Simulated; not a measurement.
**I(V) of V(100) / 4 layers LiH / V(100)**

How much leaks through the barrier in V(100) / 4 layers LiH / V(100)?

Method: plane-wave DFT, PBE+D3(BJ), PAW files; relaxation of a short slab with its lowest layers held; PAW set soft_1, in the first sound run; inputs show where later runs differ.

**1. The starting structure**

The cell holds 16 atoms: 8 V, 4 H and 4 Li. Cell: a = 3.026 Å, b = 3.026 Å, c = 33.642 Å, α = 90.0°, β = 90.0°, γ = 90.0°. It derives from LiH and V. Vacuum lies along c.

**2. Relaxation of a short slab**

The distances at the junction aren't known in advance. A short slab of four layers a side finds them cheaply; its lowest layers are held. D3(BJ) dispersion is added in case the barrier binds weakly; it also acts between the metal's atoms, where it tends to overbind.

input.yaml

```yaml
crystal:
  lattice:
    - [3.026, 0.0, 0.0]
    - [0.0, 3.026, 0.0]
    - [0.0, 0.0, 33.6419993459]
  atoms:
    - { symbol: V, position: [0.5, 0.5, 0.1783484964] }
    - { symbol: V, position: [0.0, 0.0, 0.2233220423] }
    - { symbol: V, position: [0.5, 0.5, 0.2682955881] }
    - { symbol: V, position: [0.0, 0.0, 0.313269134] }
    - { symbol: H, position: [0.0, 0.0, 0.3685659793] }
    - { symbol: Li, position: [0.5, 0.5, 0.3685659793] }
    - { symbol: H, position: [0.5, 0.5, 0.4264639104] }
    - { symbol: Li, position: [0.0, 0.0, 0.4264639104] }
    - { symbol: H, position: [0.0, 0.0, 0.4843618414] }
    - { symbol: Li, position: [0.5, 0.5, 0.4843618414] }
    - { symbol: H, position: [0.5, 0.5, 0.5422597724] }
    - { symbol: Li, position: [0.0, 0.0, 0.5422597724] }
    - { symbol: V, position: [0.5, 0.5, 0.5975566178] }
    - { symbol: V, position: [0.0, 0.0, 0.6425301637] }
    - { symbol: V, position: [0.5, 0.5, 0.6875037095] }
    - { symbol: V, position: [0.0, 0.0, 0.7324772554] }
kpoints:
  mp_grid: { grid: [8, 8, 1] }
hamiltonian:
  xc: pbe
  dispersion: d3bj
  pseudopotentials: { kind: paw, paw: { folder: soft_1 } }
scf:
  occupations: { method: fermi_dirac, width: 0.1 }
relax:
  f_tol: 0.03
  max_steps: 80
  constraints: [{ sites: [0, 1] }]
output:
  write_potential: true
  write_density: true
  volumetric_format: npy
```

Command:

```console
$ dft run input.yaml --threads 4 --pin off --max-ram 15360MiB --backend cpu --events-out ev --progress --plain --runs-dir out
```

Numbers of over 12 decimals in the logs are rounded to 6 here.

What it wrote:

```text
Warning: crystal.symmetry: narrowed to the stabiliser of the relax constraints — unitary ops 16 → 8; lowered at sites 0, 1, 14, 15 (the operations that carried what is held of a site onto what its image site leaves free; the constrained walk keeps no symmetry that its constraints do not admit)
Engine: dft, aarch64-unknown-linux-gnu
Pseudopotentials: kind: paw
Pseudopotential: V, paw, valence charge 13, recommended cutoff 420 eV (normal), soft_1/V.paw
Pseudopotential: H, paw, valence charge 1, recommended cutoff 420 eV (normal), soft_1/H.paw
Pseudopotential: Li, paw, valence charge 3, recommended cutoff 420 eV (normal), soft_1/Li.paw
Functional definition: PBE
  parameter kappa = 0.804
  parameter beta = 0.066725
  exchange = pbe_x(kappa = kappa, mu = beta*pi^2/3)
  correlation = pbe_c(beta = beta)
Crystal: 16 atoms, lattice volume = 308.049 Å³
Basis set: ecut = 420 eV, 5937 PW (Γ), exchange–correlation on 48×48×450 points (8 copies of the dense FFT grid, shifted against one another)
Bands: 76, of which v1, the nominal top of the filled ones, is band 60 counted from 1 (59 counted from 0)
Symmetry: 8 space group operations
k-points: 15 of 64
Non-local potential: V, projectors of the file, l = 0: 3, l = 1: 2, l = 2: 3, l = 3: 1
Non-local potential: H, projectors of the file, l = 0: 2, l = 1: 1
Non-local potential: Li, projectors of the file, l = 0: 3, l = 1: 2, l = 2: 1
PAW form: soft (Blöchl's): semilocal exchange-correlation on the pseudo side does not see the compensation charge
PAW one-centre angular grid: V, 590 points (default); XC on 64 Gauss nodes
PAW one-centre angular grid: H, 110 points (default); XC on 64 Gauss nodes
PAW one-centre angular grid: Li, 110 points (default); XC on 96 Gauss nodes
Initial density: superposition of atomic densities (neutral atoms: chi_scale 0, normalization atom)
Initial wavefunctions: pseudopotential atomic-orbital guess
Functional: x = pbe(κ = 0.804, μ = 0.219515), c = pbe(β = 0.066725)
SCF iter   1: F=—  HF=-24195.208621 eV  |F-HF|=—  |Δ(HF+E_count)|=         —  Δρ=9.43e-2  dr2=1.77e2  ethr=3.10e-3  ⟨swp⟩=9.7  Hψ=5224  notcnv=0
preconditioner: auto → LDOS  [metal: Δε(μ)=0.026 eV  Ē_g=3.953 eV  σ=0.100 eV  W_gap=0.06  n_scr=68 (ndim 8)  ℏωp=14.7 eV  f_vac=0.334  D(μ)=12.84/eV (n_scr^D=104)  β→1.0]
SCF iter   2: F=—  HF=-24235.308832 eV  |F-HF|=—  |Δ(HF+E_count)|=    4.01e1  Δρ=3.18e-1  dr2=3.17e3  ethr=3.10e-3  ⟨swp⟩=15.9  Hψ=12149  notcnv=0  defer=1  recentre
SCF iter   3: F=—  HF=-24189.352966 eV  |F-HF|=—  |Δ(HF+E_count)|=    4.60e1  Δρ=7.07e-2  dr2=1.07e2  ethr=3.10e-3  ⟨swp⟩=15.0  Hψ=7574  notcnv=0  defer=9
SCF iter   4: F=—  HF=-24186.991302 eV  |F-HF|=—  |Δ(HF+E_count)|=    2.36e0  Δρ=2.74e-2  dr2=9.92e0  ethr=3.10e-3  ⟨swp⟩=9.3  Hψ=3789  notcnv=0  defer=18
SCF iter   5: F=—  HF=-24185.702902 eV  |F-HF|=—  |Δ(HF+E_count)|=    1.29e0  Δρ=2.15e-2  dr2=7.77e0  ethr=3.10e-3  ⟨swp⟩=3.6  Hψ=1971  notcnv=0  defer=1
SCF iter   6: F=—  HF=-24185.299724 eV  |F-HF|=—  |Δ(HF+E_count)|=   4.03e-1  Δρ=5.23e-3  dr2=2.19e-1  ethr=3.10e-3  ⟨swp⟩=4.5  Hψ=1941  notcnv=0  defer=2
SCF iter   7: F=—  HF=-24185.335376 eV  |F-HF|=—  |Δ(HF+E_count)|=   3.57e-2  Δρ=2.73e-3  dr2=5.73e-1  ethr=1.82e-4  ⟨swp⟩=3.3  Hψ=1910  notcnv=0  defer=3
SCF iter   8: F=—  HF=-24185.246473 eV  |F-HF|=—  |Δ(HF+E_count)|=   8.89e-2  Δρ=4.44e-3  dr2=1.46e-1  ethr=1.82e-4  ⟨swp⟩=3.5  Hψ=2011  notcnv=0
SCF iter   9: F=—  HF=-24185.228832 eV  |F-HF|=—  |Δ(HF+E_count)|=   1.76e-2  Δρ=1.49e-3  dr2=3.32e-2  ethr=1.21e-4  ⟨swp⟩=2.6  Hψ=1427  notcnv=0  defer=1
SCF iter  10: F=—  HF=-24185.228569 eV  |F-HF|=—  |Δ(HF+E_count)|=   2.63e-4  Δρ=9.26e-4  dr2=1.88e-2  ethr=2.76e-5  ⟨swp⟩=1.6  Hψ=1249  notcnv=0
SCF iter  11: F=—  HF=-24185.227620 eV  |F-HF|=—  |Δ(HF+E_count)|=   9.49e-4  Δρ=3.35e-4  dr2=3.65e-3  ethr=1.56e-5  ⟨swp⟩=1.4  Hψ=1177  notcnv=0
SCF iter  12: F=—  HF=-24185.227476 eV  |F-HF|=—  |Δ(HF+E_count)|=   1.43e-4  Δρ=6.81e-5  dr2=1.18e-4  ethr=3.04e-6  ⟨swp⟩=2.1  Hψ=1453  notcnv=0
SCF iter  13: F=-24185.227472 eV  HF=-24185.227486 eV  |F-HF|=1.35e-5  |Δ(HF+E_count)|=   9.61e-6  Δρ=3.45e-5  dr2=1.55e-5  ethr=1.87e-8  ⟨swp⟩=13.5  Hψ=10608  notcnv=0
SCF 1 converged in 13 iterations: F = -24185.227472 eV  dr2 = 1.55e-5
  Residual-converged pass: ⟨swp⟩=1.1  Hψ=1201  notcnv=0  max |occ|·‖R‖ = 7.0e-9 eV (tolerance 1.0e-8 eV)  dr2=1.55e-5  dr2_onsite=5.45e-7  max |Δocc| = 2.0e-10
  greatest PAW one-centre occupation: 1.000 electrons in one spin orbital (limit 2), on the Li atom at site 5 (counted from 0), in its partial waves of l = 0
relax step   1: F+E_penalty+E_count = -24185.22747239 eV  Δ(F+E_penalty+E_count) = +0.000e0 eV  max|allowed force component| = 1.105e0 eV/Å  Δτ_max = 0.0000 Å  (13 SCF iters, dr2 threshold 2.25e-5 eV, accepted)
Initial density: handed on by an earlier stage of this run
Initial wavefunctions: those handed on with the density
SCF iter   1: F=—  HF=-24185.871114 eV  |F-HF|=—  |Δ(HF+E_count)|=         —  Δρ=2.88e-2  dr2=1.14e1  ethr=3.10e-3  ⟨swp⟩=8.1  Hψ=3615  notcnv=0
preconditioner: auto → LDOS  [metal: Δε(μ)=0.029 eV  Ē_g=3.371 eV  σ=0.100 eV  W_gap=0.07  n_scr=68 (ndim 8)  ℏωp=14.7 eV  f_vac=0.351  D(μ)=14.35/eV (n_scr^D=114)  β→1.0]
SCF iter   2: F=—  HF=-24185.638294 eV  |F-HF|=—  |Δ(HF+E_count)|=   2.33e-1  Δρ=2.02e-2  dr2=3.81e0  ethr=3.10e-3  ⟨swp⟩=2.8  Hψ=1670  notcnv=0
SCF iter   3: F=—  HF=-24185.504352 eV  |F-HF|=—  |Δ(HF+E_count)|=   1.34e-1  Δρ=3.04e-3  dr2=1.18e-1  ethr=3.10e-3  ⟨swp⟩=2.1  Hψ=1530  notcnv=0
SCF iter   4: F=—  HF=-24185.502654 eV  |F-HF|=—  |Δ(HF+E_count)|=   1.70e-3  Δρ=9.11e-4  dr2=6.94e-3  ethr=9.82e-5  ⟨swp⟩=1.8  Hψ=1443  notcnv=0
SCF iter   5: F=—  HF=-24185.502357 eV  |F-HF|=—  |Δ(HF+E_count)|=   2.97e-4  Δρ=5.15e-4  dr2=2.67e-3  ethr=5.79e-6  ⟨swp⟩=2.1  Hψ=1550  notcnv=0
SCF iter   6: F=—  HF=-24185.502345 eV  |F-HF|=—  |Δ(HF+E_count)|=   1.17e-5  Δρ=2.48e-4  dr2=4.87e-4  ethr=2.23e-6  ⟨swp⟩=1.9  Hψ=1272  notcnv=0
SCF iter   7: F=—  HF=-24185.502354 eV  |F-HF|=—  |Δ(HF+E_count)|=   8.50e-6  Δρ=1.67e-4  dr2=1.31e-4  ethr=4.06e-7  ⟨swp⟩=2.0  Hψ=1463  notcnv=0
SCF iter   8: F=-24185.502336 eV  HF=-24185.502346 eV  |F-HF|=1.01e-5  |Δ(HF+E_count)|=   7.30e-6  Δρ=4.67e-5  dr2=1.28e-5  ethr=6.36e-8  ⟨swp⟩=11.8  Hψ=9690  notcnv=0
SCF 2 converged in 8 iterations: F = -24185.502336 eV  dr2 = 1.28e-5
  Residual-converged pass: ⟨swp⟩=1.0  Hψ=1200  notcnv=0  max |occ|·‖R‖ = 7.0e-9 eV (tolerance 1.0e-8 eV)  dr2=1.28e-5  dr2_onsite=1.05e-6  max |Δocc| = 4.0e-11
  greatest PAW one-centre occupation: 1.000 electrons in one spin orbital (limit 2), on the Li atom at site 11 (counted from 0), in its partial waves of l = 0
relax step   2: F+E_penalty+E_count = -24185.50233623 eV  Δ(F+E_penalty+E_count) = -2.749e-1 eV  max|allowed force component| = 4.985e-1 eV/Å  Δτ_max = 0.1978 Å  (8 SCF iters, dr2 threshold 7.63e-5 eV, accepted)
SCF iter   1: F=—  HF=-24185.917005 eV  |F-HF|=—  |Δ(HF+E_count)|=         —  Δρ=3.14e-2  dr2=3.11e1  ethr=3.10e-3  ⟨swp⟩=4.6  Hψ=2877  notcnv=0
preconditioner: auto → LDOS  [metal: Δε(μ)=0.003 eV  Ē_g=3.430 eV  σ=0.100 eV  W_gap=0.01  n_scr=68 (ndim 8)  ℏωp=14.7 eV  f_vac=0.357  D(μ)=15.65/eV (n_scr^D=160)  β→1.0]
SCF iter   2: F=—  HF=-24185.619464 eV  |F-HF|=—  |Δ(HF+E_count)|=   2.98e-1  Δρ=1.29e-2  dr2=1.58e0  ethr=3.10e-3  ⟨swp⟩=2.3  Hψ=1516  notcnv=0
SCF iter   3: F=—  HF=-24185.598205 eV  |F-HF|=—  |Δ(HF+E_count)|=   2.13e-2  Δρ=9.12e-3  dr2=5.18e-1  ethr=1.31e-3  ⟨swp⟩=2.6  Hψ=1579  notcnv=0
SCF iter   4: F=—  HF=-24185.570265 eV  |F-HF|=—  |Δ(HF+E_count)|=   2.79e-2  Δρ=1.60e-3  dr2=4.18e-2  ethr=4.32e-4  ⟨swp⟩=2.0  Hψ=1487  notcnv=0
SCF iter   5: F=—  HF=-24185.570540 eV  |F-HF|=—  |Δ(HF+E_count)|=   2.75e-4  Δρ=5.69e-4  dr2=3.09e-3  ethr=3.48e-5  ⟨swp⟩=1.5  Hψ=1216  notcnv=0
SCF iter   6: F=—  HF=-24185.570568 eV  |F-HF|=—  |Δ(HF+E_count)|=   2.78e-5  Δρ=1.70e-4  dr2=1.82e-4  ethr=2.57e-6  ⟨swp⟩=2.0  Hψ=1518  notcnv=0
SCF iter   7: F=—  HF=-24185.570576 eV  |F-HF|=—  |Δ(HF+E_count)|=   8.02e-6  Δρ=1.01e-4  dr2=6.79e-5  ethr=1.51e-7  ⟨swp⟩=2.1  Hψ=1485  notcnv=0
SCF iter   8: F=-24185.570573 eV  HF=-24185.570579 eV  |F-HF|=5.90e-6  |Δ(HF+E_count)|=   2.88e-6  Δρ=3.32e-5  dr2=7.43e-6  ethr=1.29e-8  ⟨swp⟩=11.2  Hψ=9236  notcnv=0
SCF 3 converged in 8 iterations: F = -24185.570573 eV  dr2 = 7.43e-6
relax step   3: F+E_penalty+E_count = -24185.57057276 eV  Δ(F+E_penalty+E_count) = -6.824e-2 eV  max|allowed force component| = 3.110e-1 eV/Å  Δτ_max = 0.1934 Å  (8 SCF iters, dr2 threshold 1.55e-5 eV, accepted)
[...]
relax step   4: F+E_penalty+E_count = -24185.61266179 eV  Δ(F+E_penalty+E_count) = -4.209e-2 eV  max|allowed force component| = 3.586e-1 eV/Å  Δτ_max = 0.2000 Å  (8 SCF iters, dr2 threshold 1.97e-5 eV, accepted)
[...]
relax step   5: F+E_penalty+E_count = -24185.64167900 eV  Δ(F+E_penalty+E_count) = -2.902e-2 eV  max|allowed force component| = 1.506e-1 eV/Å  Δτ_max = 0.1788 Å  (8 SCF iters, dr2 threshold 5.00e-5 eV, accepted)
[...]
relax step   6: F+E_penalty+E_count = -24185.65149419 eV  Δ(F+E_penalty+E_count) = -9.815e-3 eV  max|allowed force component| = 9.245e-2 eV/Å  Δτ_max = 0.1952 Å  (9 SCF iters, dr2 threshold 4.00e-6 eV, accepted)
[...]
relax step   7: F+E_penalty+E_count = -24185.65352175 eV  Δ(F+E_penalty+E_count) = -2.028e-3 eV  max|allowed force component| = 2.386e-2 eV/Å  Δτ_max = 0.0251 Å  (6 SCF iters, dr2 threshold 1.51e-6 eV, accepted)
iter 1 solved again at ethr=7.18e-10 eV; its pass at ethr=3.10e-3 eV (dr2=8.62e-7 eV) is discarded
SCF iter   1: F=—  HF=-24185.653370 eV  |F-HF|=—  |Δ(HF+E_count)|=         —  Δρ=1.09e-5  dr2=8.59e-7  ethr=7.18e-10  ⟨swp⟩=1.0  Hψ=2760  notcnv=0
preconditioner: auto → LDOS  [metal: Δε(μ)=0.006 eV  Ē_g=3.421 eV  σ=0.100 eV  W_gap=0.01  n_scr=68 (ndim 8)  ℏωp=14.7 eV  f_vac=0.369  D(μ)=15.60/eV (n_scr^D=152)  β→1.0]
SCF iter   2: F=—  HF=-24185.653523 eV  |F-HF|=—  |Δ(HF+E_count)|=   1.52e-4  Δρ=1.26e-5  dr2=8.26e-7  ethr=7.16e-10  ⟨swp⟩=2.0  Hψ=1936  notcnv=0
SCF iter   3: F=—  HF=-24185.653523 eV  |F-HF|=—  |Δ(HF+E_count)|=   2.67e-8  Δρ=4.30e-6  dr2=1.33e-7  ethr=6.89e-10  ⟨swp⟩=2.0  Hψ=1355  notcnv=0
SCF iter   4: F=-24185.653523 eV  HF=-24185.653523 eV  |F-HF|=2.96e-8  |Δ(HF+E_count)|=   2.48e-8  Δρ=2.38e-6  dr2=3.67e-8  ethr=8.33e-11  ⟨swp⟩=9.5  Hψ=6903  notcnv=0
SCF 8 converged in 4 iterations: F = -24185.653523 eV  dr2 = 3.67e-8
relax step   8: F+E_penalty+E_count = -24185.65352251 eV  Δ(F+E_penalty+E_count) = -7.661e-7 eV  max|allowed force component| = 2.384e-2 eV/Å  Δτ_max = 0.0000 Å  (4 SCF iters, accepted)
NSCF: frozen V_eff on 15 k-points
the band table was solved once a step of the walk had ended and its energy, with any forces and stress, was formed, with the checks that follow a solve (4953 applications of the Hamiltonian). They found nothing against the state; the energy, forces and stress were not computed again (output.eigenvalues in the input reference)
WARN: The output density's exchange-correlation potential varies sharply where the density is thin. Do not read a vacuum level from v_tot or v_xc, or from such a field of the output density. On a cell that repeats whose density bears no net charge and no dipole along the vacuum's axis use v_es (v_loc + v_h of the components); under efield.dipole_correction with no amplitude use v_es + v_field, which holds any externa [...]
SCF converged after 4 iterations
Free energy (F): -24185.653523 eV
Harris-Foulkes:  -24185.653523 eV  (|F-HF|=2.96e-8)
Internal energy: -24185.139988 eV  (E = F + TS)
E sigma→0 (E₀):  -24185.396755 eV
Entropy (-TS):   -0.513534 eV (-32.096 meV/atom)
Fermi energy:    4.940829 eV
--- Per-component energies (eV) ---
  E_band       = -2714.929742
  E_kinetic    = 2478.981835
  E_local      = -115244.704925  (includes V_loc(G=0)·N_el)
  E_nonlocal   = 579.993746
  E_hartree    = 56246.057013
  E_xc         = -988.237773
  E_vxc        = -1251.731324  (∫ρ·V_xc dr)
  E_paw        = -9102.103054  (= ΣΔE_a)
  E_vpaw       = -1769.589046  (= ΣTr[D̂ρ^β])
  E_aug_tail   = 0.005247  (compensation charges beyond the density's cutoff)
  E_ewald      = 41850.245315
  E_disp       = -5.377392  (pairwise vdW)
  E_smearing   = -0.513534  (= −TS)
  E_closure    = 0.000000  (closes the sum)
  Σ components = -24185.653523   (vs F -24185.653523, Δ=0.00e0)
--- Forces (eV/Å), atoms counted from 1 ---
  atom   1  V      0.00000000     0.00000000     0.92971542
  atom   2  V     -0.00000000     0.00000000    -0.93878336
  atom   3  V      0.00000000     0.00000000     0.00384474
  atom   4  V     -0.00000000     0.00000000     0.00719609
  atom   5  H     -0.00000000     0.00000000    -0.01299074
  atom   6  Li    -0.00000000     0.00000000     0.00878663
  atom   7  H      0.00000000     0.00000000    -0.02354629
  atom   8  Li    -0.00000000     0.00000000     0.00212472
  atom   9  H      0.00000000     0.00000000     0.02383672
  atom  10  Li     0.00000000     0.00000000    -0.00267686
  atom  11  H     -0.00000000     0.00000000     0.01410659
  atom  12  Li     0.00000000     0.00000000    -0.01186611
  atom  13  V      0.00000000     0.00000000    -0.01162414
  atom  14  V     -0.00000000     0.00000000    -0.00247589
  atom  15  V     -0.00000000     0.00000000     0.01939308
  atom  16  V      0.00000000     0.00000000    -0.00501909
  max |Σ_I F_I| component: 2.15e-5 eV/Å
--- Band table (eV; the first three rows and the last of 15) ---
  k-point 0: bands = [... 56 lower, 5.0844, 5.1158, 5.1158, 5.2817, 5.2817, 5.3344, 5.3344, 5.3466, ... 12 higher]
  k-point 1: bands = [... 56 lower, 4.8331, 4.9003, 4.9827, 5.0913, 5.3548, 5.3594, 5.3828, 5.4253, ... 12 higher]
  k-point 2: bands = [... 56 lower, 4.4257, 4.4390, 4.8382, 4.9417, 5.1061, 5.2381, 5.2778, 5.4323, ... 12 higher]
  k-point 14: bands = [... 56 lower, 4.1156, 4.1156, 4.1389, 4.1389, 5.2554, 5.2554, 5.5723, 5.5723, ... 12 higher]
--- Relaxed structure (8 steps of the walk, 8 accepted, 0 SCFs on fresh bases) ---
  F+E_penalty+E_count = -24185.65352251 eV   max|allowed force component| = 2.384e-2 eV/Å
  atoms:
    - { symbol: V, position: [0.5, 0.5, 0.178348] }
    - { symbol: V, position: [0.0, 0.0, 0.223322] }
    - { symbol: V, position: [0.5, 0.5, 0.266811] }
    - { symbol: V, position: [0, 0.0, 0.305510] }
    - { symbol: H, position: [0, 0.0, 0.361361] }
    - { symbol: Li, position: [0.5, 0.5, 0.361559] }
    - { symbol: H, position: [0.5, 0.5, 0.417151] }
    - { symbol: Li, position: [0, 0.0, 0.417187] }
    - { symbol: H, position: [0, 0.0, 0.472839] }
    - { symbol: Li, position: [0.5, 0.5, 0.472792] }
    - { symbol: H, position: [0.5, 0.5, 0.528619] }
    - { symbol: Li, position: [0, 0.0, 0.528423] }
    - { symbol: V, position: [0.5, 0.5, 0.584386] }
    - { symbol: V, position: [0, 0.0, 0.622806] }
    - { symbol: V, position: [0.5, 0.5, 0.667651] }
    - { symbol: V, position: [0, 0.0, 0.706350] }
```

It took 92 s on 4 threads of Arm Neoverse V1, shared host; peak memory 0.92 GiB; 6 min of CPU time.

This run has no spin polarisation, although V can carry a moment.

Relaxation path:

| step | energy less that of the first step (eV) | largest force component (eV/Å) |
| --- | --- | --- |
| 1 | 0.0000 | 1.1051 |
| 2 | -0.2749 | 0.4985 |
| 3 | -0.3431 | 0.3110 |
| 4 | -0.3852 | 0.3586 |
| 5 | -0.4142 | 0.1506 |
| 6 | -0.4240 | 0.0924 |
| 7 | -0.4261 | 0.0239 |
| 8 | -0.4261 | 0.0238 |

The atoms that moved most (Å):

| atom | dx | dy | dz | length |
| --- | --- | --- | --- | --- |
| V16 | 0.000 | 0.000 | -0.879 | 0.879 |
| V15 | 0.000 | 0.000 | -0.668 | 0.668 |
| V14 | 0.000 | 0.000 | -0.664 | 0.664 |
| Li12 | 0.000 | 0.000 | -0.466 | 0.466 |
| H11 | 0.000 | 0.000 | -0.459 | 0.459 |
| V13 | 0.000 | 0.000 | -0.443 | 0.443 |
| Li10 | 0.000 | 0.000 | -0.389 | 0.389 |
| H9 | 0.000 | 0.000 | -0.388 | 0.388 |

Numbers from this step:

- free energy: -24185.6535 eV
- energy at zero smearing: -24185.3968 eV
- Fermi energy: 4.941 eV

The largest force component on a free atom ends at 0.024 eV/Å, under the tolerance of 0.03, after 8 steps.

(Continued in part 2 of 2.)

[Logs are printed without paths, hosts, clocks, repeated set-up lines and the standing remarks that a program may print on its own settings, such as how far it seeks lower states.]

[Hosts, paths, dates, database ids (printed as entryN), source tags and the programs' standing remarks are cut or masked in the printed files.]
